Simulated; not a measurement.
# N2, between Al atomic chains under bias, part 2 of 2

Is the junction ohmic, and where does the voltage drop?

DFT PBE, plane waves, PAW; relaxation of a junction, electrodes held but for their tips (the session's first sound run).

So far. Step 2 (Relaxation of the scattering region): The largest force component on a free atom ends at 0.015 eV/Å, under the limit of 0.07. The apex atoms end 4.70 Å apart, and their nearest bridge atoms lie at 1.73 Å (Al–N) and 1.73 Å (Al–N).

### 3. The sweep under bias

This step: DFT PBE, plane waves, PAW; current against voltage, self-consistent under bias.

Vacuum beyond both ends lets the two leads hold different Fermi levels, and the density is solved anew at each bias. Each lead has 17 atoms, since a wire screens slowly.

File input.yaml:

```yaml
crystal:
  lattice:
    - [6.0, 0.0, 0.0]
    - [0.0, 6.0, 0.0]
    - [0.0, 0.0, 96.09]
  atoms:
    - { symbol: Al, position: [0.5, 0.5, 2.0e-10] }
    - { symbol: Al, position: [0.5, 0.5, 0.0250806537] }
    - { symbol: Al, position: [0.5, 0.5, 0.0501613072] }
    - { symbol: Al, position: [0.5, 0.5, 0.0752419607] }
    - { symbol: Al, position: [0.5, 0.5, 0.1003226142] }
    - { symbol: Al, position: [0.5, 0.5, 0.1254032677] }
    - { symbol: Al, position: [0.5, 0.5, 0.1504839212] }
    - { symbol: Al, position: [0.5, 0.5, 0.1755645752] }
    - { symbol: Al, position: [0.5, 0.5, 0.2006452282] }
    - { symbol: Al, position: [0.5, 0.5, 0.2257258822] }
    - { symbol: Al, position: [0.5, 0.5, 0.2508065357] }
    - { symbol: Al, position: [0.5, 0.5, 0.2758871892] }
    - { symbol: Al, position: [0.5, 0.5, 0.3009678427] }
    - { symbol: Al, position: [0.5, 0.5, 0.3260484962] }
    - { symbol: Al, position: [0.5, 0.5, 0.3511291497] }
    - { symbol: Al, position: [0.5, 0.5, 0.3768103032] }
    - { symbol: Al, position: [0.5, 0.5, 0.4027181446] }
    - { symbol: "N", position: [0.5, 0.5, 0.4207177121] }
    - { symbol: "N", position: [0.5, 0.5, 0.4335855453] }
    - { symbol: Al, position: [0.5, 0.5, 0.4515851127] }
    - { symbol: Al, position: [0.5, 0.5, 0.4774929541] }
    - { symbol: Al, position: [0.5, 0.5, 0.5031741077] }
    - { symbol: Al, position: [0.5, 0.5, 0.5282547612] }
    - { symbol: Al, position: [0.5, 0.5, 0.5533354147] }
    - { symbol: Al, position: [0.5, 0.5, 0.5784160682] }
    - { symbol: Al, position: [0.5, 0.5, 0.6034967217] }
    - { symbol: Al, position: [0.5, 0.5, 0.6285773752] }
    - { symbol: Al, position: [0.5, 0.5, 0.6536580292] }
    - { symbol: Al, position: [0.5, 0.5, 0.6787386822] }
    - { symbol: Al, position: [0.5, 0.5, 0.7038193362] }
    - { symbol: Al, position: [0.5, 0.5, 0.7288999897] }
    - { symbol: Al, position: [0.5, 0.5, 0.7539806432] }
    - { symbol: Al, position: [0.5, 0.5, 0.7790612967] }
    - { symbol: Al, position: [0.5, 0.5, 0.8041419502] }
    - { symbol: Al, position: [0.5, 0.5, 0.8292226037] }
    - { symbol: Al, position: [0.5, 0.5, 0.8543032572] }
kpoints:
  mp_grid: { grid: [1, 1, 1] }
scf:
  occupations: { method: fermi_dirac, width: 0.1 }
hamiltonian:
  xc: pbe
output:
  current_voltage:
    leads: [[10, 11], [24, 25]]
    bias: [0.3, 0.6, 1.0, 1.5]
    electrode_ends: [16, 19]
    kmesh: [1, 1]
  write_potential: true
  write_density: true
  volumetric_format: npy
basis:
  ecutwfc: "340 eV"
```

Launch:

```bash
$ dft run input.yaml --threads 4 --pin off --max-ram 16384MiB --backend cpu --events-out ev --progress --plain --runs-dir out
```

Numbers of over 12 decimals in the logs are rounded to 6 here.

Log:

```text
[...]
Crystal: 36 atoms, lattice volume = 3459.240 Å³
Basis set: ecut = 340 eV, 49013 PW (Γ)
Bands: 92, of which v1, the nominal top of the filled ones, is band 56 counted from 1 (55 counted from 0)
Symmetry: 16 space group operations
[...]
k-points: 1
[...]
SCF iter   1: F=—  HF=-18970.888093 eV  |F-HF|=—  |Δ(HF+E_count)|=         —  Δρ=4.02e-3  dr2=1.75e1  ethr=1.77e-3  ⟨swp⟩=9.0  Hψ=492  notcnv=0
[...]
SCF iter  12: F=-18970.654656 eV  HF=-18970.654656 eV  |F-HF|=1.16e-8  |Δ(HF+E_count)|=  7.89e-10  Δρ=3.08e-7  dr2=1.68e-8  ethr=8.93e-11  ⟨swp⟩=1.0  Hψ=196  notcnv=0
[...]
SCF 1 converged in 12 iterations: F = -18970.654656 eV  dr2 = 1.68e-8
[...]
bias +0 V, iteration  1: dr2 6.29e0 eV, mean Fermi level -1.6984 eV
bias +0 V, iteration  2: dr2 5.22e-1 eV, mean Fermi level -1.6792 eV
bias +0 V, iteration  3: dr2 8.52e-2 eV, mean Fermi level -1.6950 eV
bias +0 V, iteration  4: dr2 8.93e-3 eV, mean Fermi level -1.6894 eV
bias +0 V, iteration  5: dr2 1.19e-3 eV, mean Fermi level -1.6893 eV
bias +0 V, iteration  6: dr2 5.57e-4 eV, mean Fermi level -1.6897 eV
bias +0 V, iteration  7: dr2 7.69e-5 eV, mean Fermi level -1.6895 eV
bias +0 V, iteration  8: dr2 3.39e-6 eV, mean Fermi level -1.6894 eV
bias +0 V, iteration  9: dr2 2.09e-6 eV, mean Fermi level -1.6894 eV
bias +0 V, iteration 10: dr2 2.32e-6 eV, mean Fermi level -1.6893 eV
bias +0 V, iteration 11: dr2 1.23e-6 eV, mean Fermi level -1.6893 eV
bias +0 V, iteration 12: dr2 3.46e-8 eV, mean Fermi level -1.6893 eV
bias +0.3 V, iteration  1: dr2 7.62e1 eV, mean Fermi level -1.6797 eV
bias +0.3 V, iteration  2: dr2 1.36e1 eV, mean Fermi level -1.6821 eV
bias +0.3 V, iteration  3: dr2 5.22e-1 eV, mean Fermi level -1.6813 eV
bias +0.3 V, iteration  4: dr2 3.51e-2 eV, mean Fermi level -1.6820 eV
bias +0.3 V, iteration  5: dr2 1.93e-2 eV, mean Fermi level -1.6818 eV
bias +0.3 V, iteration  6: dr2 4.61e-4 eV, mean Fermi level -1.6820 eV
bias +0.3 V, iteration  7: dr2 3.52e-4 eV, mean Fermi level -1.6820 eV
bias +0.3 V, iteration  8: dr2 7.11e-4 eV, mean Fermi level -1.6822 eV
bias +0.3 V, iteration  9: dr2 1.04e-4 eV, mean Fermi level -1.6821 eV
bias +0.3 V, iteration 10: dr2 6.31e-6 eV, mean Fermi level -1.6821 eV
bias +0.3 V, iteration 11: dr2 2.50e-6 eV, mean Fermi level -1.6821 eV
bias +0.3 V, iteration 12: dr2 3.77e-7 eV, mean Fermi level -1.6821 eV
bias +0.3 V, iteration 13: dr2 2.28e-7 eV, mean Fermi level -1.6821 eV
bias +0.3 V, iteration 14: dr2 6.26e-8 eV, mean Fermi level -1.6821 eV
bias +0.6 V, iteration  1: dr2 3.69e0 eV, mean Fermi level -1.6618 eV
bias +0.6 V, iteration  2: dr2 9.49e-1 eV, mean Fermi level -1.6670 eV
bias +0.6 V, iteration  3: dr2 3.34e-1 eV, mean Fermi level -1.6637 eV
bias +0.6 V, iteration  4: dr2 6.14e-3 eV, mean Fermi level -1.6653 eV
bias +0.6 V, iteration  5: dr2 4.76e-3 eV, mean Fermi level -1.6650 eV
bias +0.6 V, iteration  6: dr2 2.35e-4 eV, mean Fermi level -1.6652 eV
bias +0.6 V, iteration  7: dr2 2.78e-4 eV, mean Fermi level -1.6652 eV
bias +0.6 V, iteration  8: dr2 7.31e-5 eV, mean Fermi level -1.6652 eV
bias +0.6 V, iteration  9: dr2 4.58e-6 eV, mean Fermi level -1.6652 eV
bias +0.6 V, iteration 10: dr2 1.05e-6 eV, mean Fermi level -1.6652 eV
bias +0.6 V, iteration 11: dr2 9.07e-7 eV, mean Fermi level -1.6652 eV
bias +0.6 V, iteration 12: dr2 4.46e-7 eV, mean Fermi level -1.6652 eV
bias +0.6 V, iteration 13: dr2 2.32e-7 eV, mean Fermi level -1.6652 eV
bias +0.6 V, iteration 14: dr2 8.07e-8 eV, mean Fermi level -1.6652 eV
[...]
bias +1.5 V, iteration 18: dr2 5.92e-5 eV, mean Fermi level -1.6427 eV
bias +1.5 V, iteration 19: dr2 2.46e-5 eV, mean Fermi level -1.6427 eV
bias +1.5 V, iteration 20: dr2 4.44e-6 eV, mean Fermi level -1.6427 eV
bias +1.5 V, iteration 21: dr2 2.13e-6 eV, mean Fermi level -1.6427 eV
bias +1.5 V, iteration 22: dr2 1.10e-5 eV, mean Fermi level -1.6427 eV
bias +1.5 V, iteration 23: dr2 1.98e-6 eV, mean Fermi level -1.6427 eV
bias +1.5 V, iteration 24: dr2 1.16e-6 eV, mean Fermi level -1.6427 eV
bias +1.5 V, iteration 25: dr2 4.59e-7 eV, mean Fermi level -1.6427 eV
bias +1.5 V, iteration 26: dr2 2.88e-7 eV, mean Fermi level -1.6427 eV
bias +1.5 V, iteration 27: dr2 1.36e-7 eV, mean Fermi level -1.6427 eV
bias +1.5 V, iteration 28: dr2 1.00e-7 eV, mean Fermi level -1.6427 eV
bias +1.5 V, iteration 29: dr2 8.02e-8 eV, mean Fermi level -1.6427 eV
transmission: 6 of 45 steps passed
transmission: 14 of 45 steps passed
[...]
transmission: 45 of 45 steps passed
WARN: The output density's exchange-correlation potential varies sharply where the density is thin. Do not read a vacuum level from v_tot or v_xc, or from such a field of the output density. On a cell that repeats whose density bears no net charge and no dipole along the vacuum's axis use v_es (v_loc + v_h of the components); under efield.dipole_correction with no amplitude use v_es + v_field, which holds any externa [...]
SCF converged after 12 iterations
Free energy (F): -18970.654656 eV
[...]
Internal energy: -18968.961186 eV  (E = F + TS)
E sigma→0 (E₀):  -18969.807921 eV
Entropy (-TS):   -1.693470 eV (-47.041 meV/atom)
Fermi energy:    -1.706244 eV
[...]
--- Band table (eV) ---
  k-point 0: bands = [... 52 lower, -1.8844, -1.7902, -1.7902, -1.7402, -1.7402, -1.6270, -1.6270, -1.5658, ... 32 higher]
--- Current–voltage curve ---
  leads      : [10, 11] from 0.00 to 33.74 and [24, 25] from 48.35 to 82.09 Å, reservoirs outside 21.47 and 60.62
  electrodes : end at 38.70 and 43.39 Å
  density    : 220 bands, filled at a thermal energy of 2.585e-2 eV; current at 300 K
  bias (V)   current (A)   every other point   every other energy   edges, levels   drop (V)   electrons moved   misfit (meV)   iterations
        +0      0.0000e0                   -             0.0000e0        0.0000e0     +0.000            0.00e0           22.5   12
      +0.3     3.4018e-5                   -            3.4017e-5      1.2160e-10     +0.058           1.36e-3           28.4   14
[...]
+1     5.6972e-5                   -            5.6955e-5        0.0000e0     +0.649           1.08e-2           19.4   21
[...]
At 0 V the conductance is 1.2372e-4 S, 3.4366e14 S/m².
```

Wall time 5 min (4 threads of Intel Xeon Platinum 8375C at 2.90GHz (Ice Lake), shared host); peak memory 3.3 GiB.

The column dr2 measures how far the density is from self-consistency, as an energy; F and HF (Harris–Foulkes) agree once it is small.

Numbers from this step:

```
conductance at zero bias    : 1.597 G₀
current at the highest bias : 46.54 μA
largest misfit of the leads : 28.37 meV
```

Cell area 36.000 Å^2. The current through one cell by bias:

| bias (V) | current through one cell (μA) |
| --- | --- |
| 0.000 | 0 |
| 0.300 | 34.0 |
| 0.600 | 59.9 |
| 1.000 | 57.0 |
| 1.500 | 46.5 |

Bias 0 V. Transmission and channels at 0 V against energy, zero at the mean Fermi level:

| energy (eV) | transmission | channels, lower lead | channels, upper lead |
| --- | --- | --- | --- |
| -0.259 | 0.998 | 2 | 2 |
| -0.233 | 1.08 | 2 | 2 |
| -0.207 | 1.17 | 2 | 2 |
| -0.181 | 1.27 | 2 | 2 |
| -0.155 | 1.36 | 2 | 2 |
| -0.129 | 1.45 | 2 | 2 |
| -0.103 | 1.52 | 2 | 2 |
| -0.078 | 1.57 | 2 | 2 |
| -0.052 | 1.60 | 2 | 2 |
| -0.026 | 1.62 | 2 | 2 |
| 0.000 | 1.62 | 2 | 2 |
| 0.026 | 1.60 | 2 | 2 |
| 0.052 | 1.58 | 2 | 2 |
| 0.078 | 1.55 | 2 | 2 |
| 0.103 | 1.51 | 2 | 2 |
| 0.129 | 1.47 | 2 | 2 |
| 0.155 | 1.42 | 2 | 2 |
| 0.181 | 1.38 | 2 | 2 |
| 0.207 | 1.34 | 2 | 2 |
| 0.233 | 1.30 | 2 | 2 |
| 0.259 | 1.26 | 2 | 2 |

Bias 0.6 V. Transmission and channels at 0.6 V against energy, zero at the mean Fermi level:

| energy (eV) | transmission | channels, lower lead | channels, upper lead |
| --- | --- | --- | --- |
| -0.569 | 0 | 0 | 0 |
| -0.543 | 0 | 0 | 0 |
| -0.517 | 0 | 0 | 2 |
| -0.465 | 0 | 0 | 2 |
| -0.439 | 0 | 0 | 2 |
| -0.414 | 0 | 0 | 2 |
| -0.388 | 0 | 0 | 2 |
| -0.362 | 0 | 0 | 2 |
| -0.310 | 0.877 | 2 | 2 |
| -0.284 | 1.15 | 2 | 2 |
| -0.259 | 1.31 | 2 | 2 |
| -0.233 | 1.38 | 2 | 2 |
| -0.207 | 1.39 | 2 | 2 |
| -0.181 | 1.36 | 2 | 2 |
| -0.129 | 1.26 | 2 | 2 |
| -0.103 | 1.23 | 2 | 2 |
| -0.078 | 1.20 | 2 | 2 |
| -0.052 | 1.19 | 2 | 2 |
| -0.026 | 1.19 | 2 | 2 |
| 0.000 | 1.21 | 2 | 2 |
| 0.026 | 1.23 | 2 | 2 |
| 0.052 | 1.25 | 2 | 2 |
| 0.078 | 1.29 | 2 | 2 |
| 0.103 | 1.32 | 2 | 2 |
| 0.129 | 1.35 | 2 | 2 |
| 0.181 | 1.40 | 2 | 2 |
| 0.207 | 1.42 | 2 | 2 |
| 0.233 | 1.43 | 2 | 2 |
| 0.259 | 1.43 | 2 | 2 |
| 0.284 | 1.42 | 2 | 2 |
| 0.310 | 1.40 | 2 | 2 |
| 0.362 | 1.36 | 2 | 2 |
| 0.388 | 1.33 | 2 | 2 |
| 0.414 | 1.30 | 2 | 2 |
| 0.439 | 1.27 | 2 | 3 |
| 0.465 | 1.24 | 2 | 3 |
| 0.517 | 1.18 | 2 | 3 |
| 0.543 | 1.16 | 2 | 3 |
| 0.569 | 1.13 | 2 | 3 |

Bias 1.5 V. Table of transmission and channels at 1.5 V by energy, zero at the mean Fermi level:

| energy (eV) | transmission | channels, lower lead | channels, upper lead |
| --- | --- | --- | --- |
| -1.008 | 0 | 1 | 2 |
| -0.905 | 0 | 0 | 2 |
| -0.801 | 0 | 0 | 2 |
| -0.698 | 0 | 0 | 2 |
| -0.595 | 0 | 0 | 2 |
| -0.491 | 0 | 0 | 2 |
| -0.388 | 0 | 0 | 2 |
| -0.310 | 0 | 0 | 2 |
| -0.207 | 0 | 0 | 2 |
| -0.103 | 0 | 0 | 3 |
| 0.000 | 0 | 0 | 3 |
| 0.103 | 0 | 0 | 3 |
| 0.207 | 0.530 | 2 | 3 |
| 0.284 | 1.15 | 2 | 3 |
| 0.310 | 1.10 | 2 | 3 |
| 0.388 | 0.973 | 2 | 3 |
| 0.491 | 1.02 | 2 | 3 |
| 0.595 | 1.18 | 2 | 3 |
| 0.698 | 1.26 | 2 | 3 |
| 0.801 | 1.19 | 2 | 3 |
| 0.905 | 1.07 | 2 | 3 |
| 1.008 | 0.960 | 2 | 3 |

The Hartree potential energy less that at 0 V, planar mean (0.3 V) oscillates, so the rows of the table below give means over windows of 5 Å about each position, cut where the curve ends. Its maxima inside the range that stand out by 2 % of the span (Å: eV): 1.8: 0.158, 26.1: 0.0546, 34.8: 0.0658, 42.5: 0.0148, 52.1: -0.0179, 62.4: -0.0340. Its minima: 22.0: 0.00882, 30.3: 0.00233, 38.7: -0.0158, 47.0: -0.0752, 57.6: -0.0625, 77.2: -0.141.

The Hartree potential energy less that at 0 V, planar mean by z; means over each step:

| z (Å) | 0.3 V (eV) | 0.6 V (eV) | 1 V (eV) | 1.5 V (eV) |
| --- | --- | --- | --- | --- |
| -5 | 0.0605 | 0.135 | 0.229 | 0.334 |
| 0 | 0.147 | 0.304 | 0.509 | 0.750 |
| 5 | 0.156 | 0.323 | 0.540 | 0.795 |
| 10 | 0.140 | 0.300 | 0.520 | 0.780 |
| 15 | 0.0771 | 0.187 | 0.420 | 0.700 |
| 20 | 0.0272 | 0.0757 | 0.323 | 0.622 |
| 25 | 0.0389 | 0.0697 | 0.310 | 0.618 |
| 30 | 0.0168 | 0.0489 | 0.280 | 0.598 |
| 35 | 0.0465 | 0.0951 | 0.265 | 0.599 |
| 40 | -4.8e-5 | -0.00398 | -0.127 | -0.222 |
| 45 | -0.0354 | -0.0801 | -0.240 | -0.494 |
| 50 | -0.0411 | -0.128 | -0.369 | -0.654 |
| 55 | -0.0429 | -0.108 | -0.325 | -0.609 |
| 60 | -0.0477 | -0.137 | -0.360 | -0.639 |
| 65 | -0.0504 | -0.129 | -0.343 | -0.620 |
| 70 | -0.106 | -0.214 | -0.401 | -0.660 |
| 75 | -0.137 | -0.266 | -0.447 | -0.692 |
| 80 | -0.140 | -0.271 | -0.452 | -0.695 |
| 85 | -0.0970 | -0.180 | -0.296 | -0.454 |

The electron density less that at 0 V, planar mean (0.3 V) oscillates, so the rows of the table below give means over windows of 2.41 Å about each position, cut where the curve ends. Its first 14 maxima inside the range that stand out by 2 % of the span (Å: e/Å³): -1.1: 5.5e-5, 1.1: 3.2e-5, 4.3: 8.2e-6, 6.9: 2.4e-5, 9.5: 4.1e-5, 11.7: 6.8e-5, 14.0: 8.1e-5, 16.5: 5.5e-6, 18.8: 1.1e-4, 21.0: -6.1e-6, 24.5: 3.7e-5, 26.1: 9.8e-5, 28.4: 4.0e-5, 30.3: -8.0e-5. Its first 14 minima: -0.2: 7.4e-6, 2.7: -7.8e-6, 5.6: -9.7e-6, 8.2: -1.7e-5, 10.4: -2.7e-5, 13.0: -5.1e-5, 15.2: -8.9e-5, 17.5: -6.5e-5, 20.1: -6.8e-5, 22.3: -8.4e-5, 25.2: 3.0e-5, 27.4: 9.1e-6, 29.7: -9.0e-5, 31.0: -9.1e-5.

Table of electron density less that at 0 V, planar mean by z; means over each step:

| z (Å) | 0.3 V (e/Å³) | 0.6 V (e/Å³) | 1 V (e/Å³) | 1.5 V (e/Å³) |
| --- | --- | --- | --- | --- |
| -5.69 | -4.1e-7 | -3.2e-7 | 1.5e-7 | 1.1e-6 |
| -3.28 | 1.0e-5 | 2.0e-5 | 3.4e-5 | 5.3e-5 |
| -0.87 | 3.4e-5 | 6.9e-5 | 1.2e-4 | 1.8e-4 |
| 1.54 | 1.6e-5 | 2.8e-5 | 4.0e-5 | 5.4e-5 |
| 3.95 | 1.1e-6 | 1.2e-6 | 7.8e-7 | -9.9e-8 |
| 6.36 | 6.1e-6 | 9.0e-6 | 8.4e-6 | 7.6e-6 |
| 8.77 | 1.2e-5 | 1.8e-5 | 1.7e-5 | 1.4e-5 |
| 11.18 | 1.9e-5 | 3.9e-5 | 3.5e-5 | 2.7e-5 |
| 13.59 | 1.4e-5 | 2.8e-5 | 2.4e-5 | 2.0e-5 |
| 16.00 | -3.7e-5 | -2.9e-5 | -2.0e-5 | -2.3e-5 |
| 18.41 | 2.4e-5 | -1.4e-5 | -2.5e-5 | -2.8e-6 |
| 20.82 | -4.0e-5 | 2.8e-6 | 2.9e-5 | 1.8e-5 |
| 23.23 | -3.6e-5 | -1.2e-4 | -1.2e-4 | -1.2e-4 |
| 25.64 | 5.9e-5 | 5.0e-5 | 6.0e-6 | 1.4e-5 |
| 28.05 | 1.4e-5 | 1.3e-4 | 2.0e-4 | 1.9e-4 |
| 30.46 | -8.0e-5 | -1.5e-4 | -1.1e-4 | -8.6e-5 |
| 32.87 | 1.7e-5 | -4.7e-5 | -1.8e-4 | -2.1e-4 |
| 35.28 | 1.1e-4 | 2.9e-4 | 5.9e-4 | 7.6e-4 |
| 37.69 | -9.9e-5 | -2.2e-4 | -2.9e-4 | 7.0e-5 |
| 40.10 | 6.7e-6 | 7.2e-6 | -1.7e-4 | -5.2e-4 |
| 42.51 | 6.2e-5 | 1.5e-4 | 1.3e-4 | -7.6e-5 |
| 44.92 | -1.4e-5 | -5.4e-6 | 1.1e-4 | 2.1e-4 |
| 47.33 | -7.7e-5 | -1.8e-4 | -2.8e-4 | -3.4e-4 |
| 49.74 | 8.9e-6 | -5.2e-6 | -5.5e-5 | -2.8e-5 |
| 52.15 | 5.0e-5 | 8.3e-5 | 1.2e-4 | 9.1e-5 |
| 54.56 | 4.4e-6 | 3.3e-5 | 5.3e-5 | 5.4e-5 |
| 56.97 | -3.8e-5 | -5.3e-5 | -7.5e-5 | -5.8e-5 |
| 59.38 | -8.1e-6 | -2.8e-5 | -3.3e-5 | -4.9e-5 |
| 61.79 | 2.8e-5 | 2.0e-5 | 3.1e-5 | 4.4e-5 |
| 64.20 | 1.4e-5 | 4.3e-5 | 2.3e-5 | 1.5e-5 |
| 66.61 | 1.3e-5 | 2.0e-5 | 2.2e-5 | 1.4e-5 |
| 69.02 | -1.1e-5 | -2.0e-5 | -1.7e-5 | -1.7e-5 |
| 71.43 | -1.1e-5 | -1.2e-5 | 1.0e-6 | 8.8e-6 |
| 73.84 | -9.4e-6 | -1.7e-5 | -1.5e-5 | -1.2e-5 |
| 76.25 | -8.1e-6 | -1.2e-5 | -1.2e-5 | -4.9e-6 |
| 78.66 | 1.9e-7 | 3.1e-7 | -1.9e-6 | -4.1e-6 |
| 81.07 | -7.9e-7 | -1.1e-5 | -2.1e-5 | -4.4e-5 |
| 83.48 | -5.0e-5 | -9.3e-5 | -1.5e-4 | -2.2e-4 |
| 85.89 | -5.7e-6 | -9.8e-6 | -1.6e-5 | -2.3e-5 |
| 88.30 | 6.1e-8 | 8.6e-8 | -1.2e-7 | -1.8e-7 |

By hand: at 1.5 V the window reaches from -0.75 to 0.75 eV, and the mean transmission a spin over it is 0.402. With sharp Fermi edges I = G0 × V × T̄ = 77.48 μS × 1.5 V × 0.402 = 46.8 μA, against 46.5 μA from the program at 300 K.

The zero-bias conductance is 1.60 G₀; current over voltage goes 1.46 at +0.3 V, 1.29 at +0.6 V, 0.735 at +1 V and 0.400 at +1.5 V in the same unit. The leads' misfit reaches 28 meV.

### 4. The sweep under bias

This step: DFT PBE, plane waves, PAW; current against voltage, self-consistent under bias; changed: output.current_voltage.n_extra_bands = 1, scf.max_iter = 50.

The input of the bias sweep is made doubtful on purpose.

input.yaml: that of step 3 with these lines changed.

```diff
@@ -46,2 +46,3 @@
   occupations: { method: fermi_dirac, width: 0.1 }
+  max_iter: 50
 hamiltonian:
@@ -54,2 +55,3 @@
     kmesh: [1, 1]
+    n_extra_bands: 1
   write_potential: true
```

Log:

```text
Error: invalid value for `output.current_voltage.n_extra_bands`: gives 57 bands, and more than the SCF's 92 are needed: raise it to 37 or more
```

Wall time 0.05 s (4 threads); peak memory 0.094 GiB.

The program refused the input before any cycle.

The program's message: “Error: invalid value for `output.current_voltage.n_extra_bands`: gives 57 bands, and more than the SCF's 92 are needed: raise it to 37 or more”

The change that led to it: output.current_voltage.n_extra_bands = 1.

### 5. Outcome

```json
{"conductance at zero bias": "1.60 G₀", "current at +0.3 V": "34.0 μA", "current at +0.6 V": "59.9 μA", "current at +1 V": "57.0 μA", "current at +1.5 V": "46.5 μA"}
```

The junction conducts 1.60 G₀ at zero bias and carries 46.5 μA at 1.50 V. At 1.50 V the current is 0.25 times what the zero-bias conductance would give; over all biases of the sweep that ratio lies between 0.25 and 0.92. The size of the current falls between two biases of one sign, a negative differential resistance; band edges of the leads or a resonance that moves with one lead can cause it. Of the 1.50 V, 1.23 V drops at the junction and the rest at the reservoirs. By +1 V a band edge of a lead has entered the bias window, and at +1.5 V 61 % of the window has no channel on one side; narrow lead bands can shape the curve there. A wire screens slowly, so the current depends on the leads' length and the box width; neither was converged here. Transport is coherent and elastic here: the atoms are frozen, so scattering by vibrations plays no part. A cutoff under the files' recommended one was taken to save time; its effect on T(E) was not tested here.

[Logs are printed without paths, hosts, clocks, repeated set-up lines and the standing remarks that a program may print on its own settings, such as how far it seeks lower states.]

[Hosts, paths, dates, database ids (printed as entryN), source tags and the programs' standing remarks are cut or masked in the printed files.]
